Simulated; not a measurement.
Entries from a set of simulations; values are calculated unless marked as measured.

```xyz
9
Lattice="13.840 0.000 0.000 0.000 11.778 0.000 0.000 0.000 2.421" Properties=species:S:1:pos:R:3 subject="The perfect Ni wire along [110], 9 atoms a period" method="DFT PBE, plane waves, PAW; relaxation of a wire's period; PAW set soft_1 (and 1 further level or step)" program="unnamed code" settings_of_one_run="cutoff 420 eV, 1×1×33 k-mesh, Fermi-Dirac occupations, smearing width 0.05 eV, collinear spin, PAW set soft 1, starting moments 0.8 0.8 0.8 0.8 0.8 0.8 0.8 0.8 0.8 μB" cost="2 runs, 9.6 min in all on 4 threads of Intel Xeon Platinum 8259CL at 2.50GHz (Skylake/Cascade Lake), shared host (the runs of this entry)" notes="The run is spin-polarised, with a total moment of 6.77 μB a cell (absolute 7.54). Values taken over the cell’s volume include its vacuum. No search over magnetic orders was made; another may lie lower." cell_length_pbe="2.421 Å" absolute_moment_pbe="7.59 μB" ballistic_conductance_by_band_crossings_a_lower_bound_pbe="7.5 G₀"
Ni    3.601    5.889    0.000
Ni    6.920    8.333    0.000
Ni    6.920    5.889    0.000
Ni   10.239    5.889    0.000
Ni    5.197    4.606    1.210
Ni    5.197    7.172    1.210
Ni    8.643    4.606    1.210
Ni    8.643    7.172    1.210
Ni    6.920    3.445    0.000
```

[Logs are printed without paths, hosts, clocks, repeated set-up lines and the standing remarks that a program may print on its own settings, such as how far it seeks lower states.]

[Hosts, paths, dates, database ids (printed as entryN), source tags and the programs' standing remarks are cut or masked in the printed files.]
